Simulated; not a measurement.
# Simulated STM of 1T-PbO2, 2 layers, AB, part 2 of 3

What would an STM show on 1T-PbO2, 2 layers, AB at several biases?

Plane-wave DFT, r2SCAN-D4, built-in PAW (the session's first sound run).

So far. Step 2 (Relaxing the slab): The lattice constant a goes from 2.874 to 3.393 Å.

**3. Band densities for the images**

This step: plane-wave DFT, r2SCAN-D4, built-in PAW; Tersoff-Hamann images.

In the Tersoff-Hamann model the current follows the density of the states between the Fermi level and the bias, at the tip's place. That density is a faint tail, so the mesh is dense, empty bands are added and converged tightly, and narrow windows give the spectrum.

The cell differs from the one that the last finished run ended in (c 45.622 → 23.128 Å).

input.yaml reads:

```yaml
crystal:
  lattice:
    - [3.3929622657, 0.0, 0.0]
    - [-1.6964811329, 2.9383915162, 0.0]
    - [0.0, 0.0, 23.1279677535]
  atoms:
    - { symbol: O, position: [0.6666666667, 0.3333333333, 0.3675204017] }
    - { symbol: Pb, position: [0.0, 0.0, 0.4119847352] }
    - { symbol: O, position: [0.3333333333, 0.6666666667, 0.4554148733] }
    - { symbol: O, position: [0.0, 0.0, 0.5445851267] }
    - { symbol: Pb, position: [0.3333333333, 0.6666666667, 0.5880152648] }
    - { symbol: O, position: [0.6666666667, 0.3333333333, 0.6324795983] }
kpoints:
  mp_grid: { grid: [24, 24, 1] }
hamiltonian:
  xc: r2scan
  dispersion: d4
scf:
  occupations: { method: fermi_dirac, width: 0.05 }
  convergence: { dr2_threshold: 1.0e-09 }
  n_extra_bands: 13
efield:
  axis: 3
  dipole_correction: true
  ramp_position: 0.97
  ramp_width: 0.06
output:
  band_densities:
    - { e_range: [-1.0, 0] }
    - { e_range: [-1.5, 0] }
    - { e_range: [-2.5, 0] }
    - { e_range: [0, 1.0] }
    - { e_range: [0, 1.5] }
    - { e_range: [0, 2.5] }
    - { e_range: [-3.0, -2.8] }
    - { e_range: [-2.8, -2.6] }
    - { e_range: [-2.6, -2.4] }
    - { e_range: [-2.4, -2.2] }
    - { e_range: [-2.2, -2.0] }
    - { e_range: [-2.0, -1.8] }
    - { e_range: [-1.8, -1.6] }
    - { e_range: [-1.6, -1.4] }
    - { e_range: [-1.4, -1.2] }
    - { e_range: [-1.2, -1.0] }
    - { e_range: [-1.0, -0.8] }
    - { e_range: [-0.8, -0.6] }
    - { e_range: [-0.6, -0.4] }
    - { e_range: [-0.4, -0.2] }
    - { e_range: [-0.2, 0.0] }
    - { e_range: [0.0, 0.2] }
    - { e_range: [0.2, 0.4] }
    - { e_range: [0.4, 0.6] }
    - { e_range: [0.6, 0.8] }
    - { e_range: [0.8, 1.0] }
    - { e_range: [1.0, 1.2] }
    - { e_range: [1.2, 1.4] }
    - { e_range: [1.4, 1.6] }
    - { e_range: [1.6, 1.8] }
    - { e_range: [1.8, 2.0] }
    - { e_range: [2.0, 2.2] }
    - { e_range: [2.2, 2.4] }
    - { e_range: [2.4, 2.6] }
    - { e_range: [2.6, 2.8] }
    - { e_range: [2.8, 3.0] }
  band_residual_tolerance: 0.0001
  dos: { projected: true, e_range: [-5, 4] }
  write_potential: true
  write_density: true
  volumetric_format: npy
```

Command:

```sh
$ dft run input.yaml --threads 2 --pin off --max-ram 3072MiB --backend cpu --events-out ev --progress --plain --runs-dir out
```

Numbers of over 12 decimals in the logs are rounded to 6 here.

Output:

```text
[...]
Crystal: 6 atoms, lattice volume = 230.582 Å³
Basis set: ecut = 500 eV, 5881 PW (Γ), exchange–correlation on 100×100×720 points (64 copies of the dense FFT grid, shifted against one another)
Bands: 39, of which v1, the nominal top of the filled ones, is band 26 counted from 1 (25 counted from 0)
Symmetry: 6 space group operations
k-points: 61 of 576 (time reversal used)
[...]
SCF iter   1: F=—  HF=-26110.917525 eV  |F-HF|=—  |Δ(HF+E_count)|=         —  Δρ=6.21e-3  dr2=5.32e-2  dr2_τ=1.70e-1  ethr=1.77e-3  p=0.000 e·Å  D=3.30e-14 V/Å  ΔV_dip=-0.00 eV  dr2_dipole=2.06e-9  V_vac-E_F(+/−)=7.86/7.86 eV  ⟨swp⟩=8.1  Hψ=13380  notcnv=0  defer=198
efield: sawtooth ramp at fractional position 0.9700 (set: `efield.ramp_position`, or a place that a band, a saddle search or an elastic batch's reference lends), width 0.0600; the density the first Hamiltonian is built on has a dipole p = 0.000 e·Å; the dipole correction subtracts the counter field D = 3.30e-14 V/Å, which shifts the + side's vacuum level by -0.00 eV against the − side's; the planar-averaged density in the ramp window peaks in size at 8.0e-6 e/Å³
[...]
SCF iter   2: F=—  HF=-26110.991942 eV  |F-HF|=—  |Δ(HF+E_count)|=   7.44e-2  Δρ=2.94e-3  dr2=8.69e-3  dr2_τ=1.01e-3  ethr=1.02e-4  p=0.000 e·Å  D=2.85e-5 V/Å  ΔV_dip=-0.00 eV  dr2_dipole=3.88e-8  V_vac-E_F(+/−)=7.66/7.66 eV  ⟨swp⟩=3.0  Hψ=5002  notcnv=0  defer=459
[...]
SCF iter  13: F=-26110.992782 eV  HF=-26110.992782 eV  |F-HF|=9.02e-10  |Δ(HF+E_count)|=  5.93e-10  Δρ=3.59e-7  dr2=7.54e-10  dr2_τ=2.37e-11  ethr=1.00e-12  p=-0.000 e·Å  D=-2.48e-6 V/Å  ΔV_dip=0.00 eV  dr2_dipole=1.60e-10  V_vac-E_F(+/−)=7.60/7.60 eV  ⟨swp⟩=7.3  Hψ=9489  notcnv=0
SCF 1 converged in 13 iterations: F = -26110.992782 eV  dr2 = 7.54e-10
[...]
SCF converged after 13 iterations
[...]
Free energy (F): -26110.992782 eV
[...]
Internal energy: -26110.992780 eV  (E = F + TS)
E sigma→0 (E₀):  -26110.992781 eV
Entropy (-TS):   -0.000002 eV (-0.000 meV/atom)
Fermi energy:    -1.823323 eV
Dipole field:    D = 0.000013 V/Å  (p = 0.000017 e·Å, saw-weighted, corrected)
Work function:   Φ+ = 7.6005 eV   Φ− = 7.6008 eV
Levels:          The Fermi level and band energies are counted from a zero that moves with the ramp; work functions are not
[...]
--- Band table (eV; the first three rows and the last of 61) ---
  k-point 0: bands = [... 22 lower, -3.0673, -2.9544, -2.9544, -2.9118, -1.4039, -0.1907, 3.4287, 3.5357, ... 9 higher]
  k-point 1: bands = [... 22 lower, -3.0643, -2.9704, -2.9468, -2.8755, -1.3093, -0.1564, 3.4903, 3.5935, ... 9 higher]
  k-point 2: bands = [... 22 lower, -3.0557, -3.0112, -2.9254, -2.8101, -1.0533, -0.0566, 3.6636, 3.7583, ... 9 higher]
  k-point 60: bands = [... 22 lower, -2.8649, -2.7698, -2.7698, -2.5601, 1.8575, 1.8575, 7.1224, 7.1225, ... 9 higher]
--- Band densities, each state counted as filled ---
  window                                       electrons  max residual (eV)  cut levels
  e_range: [-1, 0]                              3.604167             3.2e-6           0
  e_range: [-1.5, 0]                            8.045139             3.2e-6           0
  e_range: [-2.5, 0]                           11.854167             3.2e-6           0
  e_range: [0, 1]                               0.107639             8.9e-6           0
  e_range: [0, 1.5]                             0.190972             8.9e-6           0
  e_range: [0, 2.5]                             0.986111             1.3e-5           0
  e_range: [-3, -2.8]                           0.583333             1.2e-6           0
  e_range: [-2.8, -2.6]                         0.625000             1.2e-6           0
  e_range: [-2.6, -2.4]                         0.729167             1.2e-6           0
  e_range: [-2.4, -2.2]                         1.079861             1.1e-6           0
  e_range: [-2.2, -2]                           0.531250             1.9e-6           0
  e_range: [-2, -1.8]                           0.604167             2.0e-6           0
  e_range: [-1.8, -1.6]                         1.010417             2.0e-6           0
  e_range: [-1.6, -1.4]                         0.479167             2.9e-6           0
  e_range: [-1.4, -1.2]                         1.579861             2.2e-6           0
  e_range: [-1.2, -1]                           2.548611             2.8e-6           0
  e_range: [-1, -0.8]                           1.805556             2.7e-6           0
  e_range: [-0.8, -0.6]                         1.798611             3.2e-6           0
  e_range: [-0.6, -0.4]                         0.000000                  -           0
  e_range: [-0.4, -0.2]                         0.000000                  -           0
  e_range: [-0.2, 0]                            0.000000                  -           0
  e_range: [0, 0.2]                             0.000000                  -           0
  e_range: [0.2, 0.4]                           0.000000                  -           0
  e_range: [0.4, 0.6]                           0.024306             5.5e-6           0
  e_range: [0.6, 0.8]                           0.041667             8.3e-6           0
  e_range: [0.8, 1]                             0.041667             8.9e-6           0
  e_range: [1, 1.2]                             0.020833             8.4e-6           0
  e_range: [1.2, 1.4]                           0.062500             8.3e-6           0
  e_range: [1.4, 1.6]                           0.020833             1.3e-5           0
  e_range: [1.6, 1.8]                           0.149306             1.1e-5           0
  e_range: [1.8, 2]                             0.083333             8.0e-6           0
  e_range: [2, 2.2]                             0.229167             1.2e-5           0
  e_range: [2.2, 2.4]                           0.187500             1.0e-5           0
  e_range: [2.4, 2.6]                           0.208333             1.0e-5           0
  e_range: [2.6, 2.8]                           0.333333             1.7e-5           0
  e_range: [2.8, 3]                             0.635417             1.7e-5           0
```

It took 3.2 min on 2 threads of Arm Neoverse N1, shared host; peak memory 1.3 GiB; 6.3 min of CPU time.

The column dr2 measures how far the density is from self-consistency, as an energy; F and HF (Harris–Foulkes) agree once it is small.

This step gave:

```yaml
dipole_along_the_normal: 1.70e-5 e·Å
decay_constant_at_minus_1_v: 1.665 Å⁻¹
decay_constant_at_minus_1p5_v: 1.653 Å⁻¹
decay_constant_at_minus_2p5_v: 1.657 Å⁻¹
decay_constant_at_plus_1_v: 1.341 Å⁻¹
decay_constant_at_plus_1p5_v: 1.330 Å⁻¹
decay_constant_at_plus_2p5_v: 1.276 Å⁻¹
```

Tip height over the top atom over a1 and a2. Constant current at the density 1.271e-05 e/Å^3, sample bias +1 V.

Ten even steps from '0' (2.43 Å) to '9' (2.58 Å):
```
0001122344555554432211000
0001123334444443332110000
0111223334444433322111000
1112223333333333222111111
2222223333333332222222222
2233333333333333332222222
3333333333333333333333333
4433333333333333444444444
5444333333333444555555555
5544333333334455566666665
5544333333344556677777766
6544333333445667788888776
6544333334456677888888776
5543333334556788999998876
5433323334567789999998776
5433223345567899999998765
4332223345678899999988765
3222222345678899999887654
2211122345678899998876543
2111122345678899988765432
1101122345678888887654322
0000122345677787776543221
0000122345667777665432210
0000122345566666554322100
0000122345556655543221000
```
Columns: a1 from 0 to 0.96; rows upwards: a2 from 0 to 0.96.

Tip height over the top atom over a1 and a2. Constant current at the density 2.390e-07 e/Å^3, sample bias +1 V.

Values in Å, 12 rows by 16 columns, each cell a mean:
```
3.988 3.989 3.991 3.993 3.996 3.999 4.000 4.001 4.001 3.999 3.998 3.995 3.993 3.991 3.989 3.988
3.991 3.992 3.993 3.994 3.996 3.997 3.997 3.997 3.997 3.996 3.995 3.994 3.992 3.991 3.990 3.990
3.994 3.995 3.995 3.995 3.995 3.995 3.995 3.995 3.995 3.995 3.995 3.995 3.995 3.995 3.995 3.995
3.999 3.998 3.997 3.996 3.995 3.995 3.995 3.995 3.996 3.997 3.998 3.999 4.000 4.000 4.000 4.000
4.002 4.000 3.998 3.996 3.995 3.995 3.996 3.997 3.999 4.001 4.003 4.005 4.006 4.006 4.005 4.004
4.003 4.000 3.997 3.996 3.995 3.996 3.998 4.000 4.003 4.007 4.009 4.011 4.011 4.011 4.009 4.007
4.003 3.999 3.996 3.995 3.996 3.997 4.000 4.004 4.008 4.012 4.014 4.015 4.015 4.013 4.011 4.007
4.000 3.997 3.995 3.994 3.996 3.999 4.003 4.008 4.011 4.015 4.017 4.017 4.016 4.013 4.009 4.005
3.996 3.994 3.993 3.994 3.996 4.000 4.005 4.010 4.013 4.016 4.017 4.016 4.013 4.009 4.005 4.001
3.992 3.991 3.991 3.993 3.997 4.001 4.005 4.010 4.012 4.014 4.014 4.012 4.008 4.004 3.999 3.995
3.989 3.989 3.990 3.993 3.997 4.001 4.005 4.008 4.010 4.010 4.009 4.006 4.002 3.998 3.994 3.991
3.987 3.988 3.990 3.993 3.996 4.000 4.002 4.005 4.005 4.005 4.003 4.000 3.996 3.993 3.990 3.988
```
Columns: a1 from 0 to 0.96; rows upwards: a2 from 0 to 0.96.

Tip height over the top atom over a1 and a2. Constant current at the density 1.527e-06 e/Å^3, sample bias +2.5 V.

Ten even steps from '0' (3.977 Å) to '9' (4.027 Å):
```
0001123344455544433211000
0011223334444443332211000
0111223334444433322111000
1122223333333333222211111
2222233333333333222222222
2333333333333333333222222
3333333333333333333333333
4433333333333333444444444
4444333333333444455555555
5444333333334445566666665
5544333333344556667777666
5544333333445567788888776
5544333334455678888888876
5443333334456788999998876
5433333334567889999998876
4433223344567899999998765
4332223345668899999988665
3322223345678899999887654
2221222345678899998876543
2111122345678899988765432
1111122345678888887654322
0000122345667888766543221
0000122345667777665432210
0000122345566666554322100
0000122344555555443221000
```
Columns: a1 from 0 to 0.96; rows upwards: a2 from 0 to 0.96.

Tip height over the top atom over a1 and a2. Constant current at the density 1.248e-04 e/Å^3, sample bias -1.5 V.

Ten even steps from '_' (2.20 Å) to '@' (2.73 Å):
```
____....::----====++++++++++++++====----::....____
........::::----================----::::..........
......::::::::------------------::::::::..........
::::::::::::::::::::::::::::::::::::::::::::::::::
----::::::::..................::::::::------------
==----::::......________......::::----============
====----::....__________....::----====++++++++++++
++====--::..____________..::--====++++**********++
++++==--::..__________..::--==++++******####******
**++==--::..________..::--==++****##############**
**++==--::..______..::--==++**####%%%%%%%%%%%%####
**++==--::........::--==++**####%%%%%%%%%%%%%%####
**++==--::......::--==++**##%%%%%%@@@@@@@@%%%%%%##
**++==--::....::--==++**##%%%%@@@@@@@@@@@@@@%%%%##
**++==--::::::--==++**####%%@@@@@@@@@@@@@@@@%%####
++==--::::::::--==++**##%%%%@@@@@@@@@@@@@@%%%%##**
++==--::::::--==++**##%%%%@@@@@@@@@@@@@@@@%%%%##**
==--::::::::--==++**##%%%%@@@@@@@@@@@@@@%%%%##**++
==--::::::--==++****##%%%%@@@@@@@@@@@@%%%%##****++
--::....::--==++**####%%%%@@@@@@@@@@%%%%####**++==
::......::--==++**####%%%%%%@@@@%%%%%%####**++==--
........::--==++****##%%%%%%%%%%%%%%##****++==--::
..__....::--==++****######%%%%######****++==--::..
____....::--==++++****##########****++++==--::....
____....::--====++++************++++====--::....__
```
Columns: a1 from 0 to 0.96; rows upwards: a2 from 0 to 0.96.

Density over a1 and a2. Constant height 4 Å over the top atom, sample bias -2.5 V.

Ten even steps from '0' (0.90 × 1e-6 e/Å³) to '9' (1.64 × 1e-6 e/Å³):
```
0000111222333332221110000
0000111122222222111100000
0001111111111111111100000
1111111111111111111111111
1111110000000001111111111
2111100000000001111222222
2211100000000011122233332
3221100000000112233344433
3221100000001122344455444
3321100000011233455565554
4321100000112345566666655
4321100001123456677777665
4321100011234567788887765
4321100112345678899988765
3221111122356788999988765
3211111123456789999987654
3211111234567899999987654
2111111234567899999876543
2111112234567899998765432
1100112345667888887665432
1000112345567788776554321
0000112344566777665443211
0000112334556666554332110
0000112234455555443221100
0000112233344443332211000
```
Columns: a1 from 0 to 0.96; rows upwards: a2 from 0 to 0.96.

The local density of states 4 A over the top atom by energy, zero at the Fermi level of the run, which the smearing sets inside the gap; values in e/(Å³ eV):

```tsv
energy (eV)	mean over the cell	over O (atom 6)	over Pb (atom 5)
-2.90	7.4e-8	8.6e-8	7.5e-8
-2.70	8.6e-8	1.0e-7	8.4e-8
-2.30	2.2e-7	2.7e-7	1.8e-7
-2.10	1.0e-7	1.1e-7	1.0e-7
-1.70	6.8e-7	8.6e-7	5.7e-7
-1.50	1.6e-7	1.8e-7	1.3e-7
-1.30	4.7e-7	7.3e-7	3.4e-7
-0.90	1.1e-6	1.7e-6	8.3e-7
-0.70	7.1e-7	1.3e-6	4.9e-7
-0.50	0	0	0
-0.10	0	0	0
0.10	0	0	0
0.50	3.0e-7	3.2e-7	3.0e-7
0.70	4.7e-7	4.9e-7	4.7e-7
0.90	4.2e-7	4.4e-7	4.1e-7
1.30	5.3e-7	5.6e-7	5.2e-7
1.50	1.6e-7	1.7e-7	1.6e-7
1.70	1.5e-6	1.5e-6	1.5e-6
2.10	1.7e-6	1.8e-6	1.7e-6
2.30	9.4e-7	1.1e-6	9.1e-7
2.70	6.8e-7	8.8e-7	6.1e-7
2.90	4.8e-7	6.6e-7	2.9e-7
```

States from -1.5 to 0 eV. Planar mean of the window's density against height over the top atom:

```tsv
height over the top atom (Å)	planar mean of the window's density (e/Å³)
1.50	0.00369
1.75	0.00157
2.00	6.8e-4
2.25	2.9e-4
2.50	1.2e-4
2.75	5.4e-5
3.00	2.3e-5
3.25	1.0e-5
3.50	4.4e-6
3.75	1.9e-6
4.00	8.3e-7
4.25	3.6e-7
4.50	1.6e-7
4.75	7.1e-8
5.00	3.1e-8
5.25	1.4e-8
5.50	6.2e-9
5.75	2.8e-9
6.00	1.2e-9
6.25	5.5e-10
6.50	2.5e-10
6.75	1.1e-10
```

Projected DOS per atom over height of the atomic layer and energy from the Fermi level. Layers: O Pb O O Pb O from below.

Ten even steps from '0' (0.00 states/eV) to '9' (2.88 states/eV), each cell a mean:
```
000000
121121
121121
000000
000000
000000
000000
000000
000000
000000
000000
506605
907709
302203
201102
303303
202202
202202
314413
212212
112211
000000
```
Columns: height of the atomic layer (Å) from 8.5 to 14.6 (not evenly spaced); rows upwards: energy from the Fermi level (eV) from -4.97 to 3.92.

Band density in the ca plane at fractional y = 0.000, with atoms of Pb and O within 0.2 Å of it.

Values in units of 1e-1 Å⁻³, 5 rows by 16 columns, each cell a mean:
```
0.0 0.0 0.0 0.0 0.0 0.0 0.0 0.0 0.3 0.1 0.2 3.8 1.6 0.0 0.0 0.0
0.0 0.0 0.0 0.0 0.0 0.0 0.0 0.1 0.0 0.1 0.1 0.2 0.1 0.1 0.1 0.0
0.0 0.0 0.0 0.0 0.0 0.0 0.1 0.2 0.1 0.2 0.1 0.0 0.0 0.1 0.1 0.0
0.0 0.0 0.0 0.0 0.0 0.0 0.0 0.1 0.1 0.1 0.1 0.5 0.2 0.1 0.1 0.0
0.0 0.0 0.0 0.0 0.0 0.0 0.0 0.0 0.4 0.1 0.3 6.5 2.7 0.0 0.0 0.0
```
Columns run along c (16.0 Å, from fractional 0.04 to 0.74 of the cell), rows up along a (3.4 Å). Atoms in or near the plane, at fractional coordinates: Pb at (0.41, 0.00), O at (0.54, 0.00).

Band density in the ca plane at fractional y = 0.000, with atoms of Pb and O within 0.2 Å of it.

Ten steps, logarithmic in the rise over the least value, from '0' (0.0 Å⁻³) to '9' (2.0 Å⁻³), each cell a mean:
```
00000000000000000000002441001369985200000000
00000000000000000000001221001245653100100000
00000000000000000011111001111122221011110000
00000000000000000012221012221100000012221000
00000000000000000012332112322100000122321000
00000000000000000012221001221111110012221000
00000000000000000001110110111134432001110000
00000000000000000000002331001357874200000000
00000000000000000000003441001479996300000000
```
Columns run along c (16.0 Å, from fractional 0.04 to 0.74 of the cell), rows up along a (3.4 Å). Atoms in or near the plane, at fractional coordinates: Pb at (0.41, 0.00), O at (0.54, 0.00).

Band density in the ca plane at fractional y = 0.000, with atoms of Pb and O within 0.2 Å of it.

Values in Å⁻³, 5 rows by 16 columns, each cell a mean:
```
0.0 0.0 0.0 0.0 0.0 0.0 0.0 0.0 0.1 0.0 0.1 1.1 0.4 0.0 0.0 0.0
0.0 0.0 0.0 0.0 0.0 0.0 0.0 0.1 0.0 0.0 0.0 0.1 0.0 0.0 0.0 0.0
0.0 0.0 0.0 0.0 0.0 0.0 0.0 0.1 0.0 0.1 0.0 0.0 0.0 0.1 0.1 0.0
0.0 0.0 0.0 0.0 0.0 0.0 0.0 0.0 0.0 0.0 0.0 0.2 0.1 0.0 0.0 0.0
0.0 0.0 0.0 0.0 0.0 0.0 0.0 0.0 0.1 0.0 0.1 1.7 0.6 0.0 0.0 0.0
```
Columns run along c (16.0 Å, from fractional 0.04 to 0.74 of the cell), rows up along a (3.4 Å). Atoms in or near the plane, at fractional coordinates: Pb at (0.41, 0.00), O at (0.54, 0.00).

Over the biases and setpoints the corrugation runs from 0.030 to 0.59 Å.

[end of part 2 of 3]

[Logs are printed without paths, hosts, clocks, repeated set-up lines and the standing remarks that a program may print on its own settings, such as how far it seeks lower states.]

[Hosts, paths, dates, database ids (printed as entryN), source tags and the programs' standing remarks are cut or masked in the printed files.]
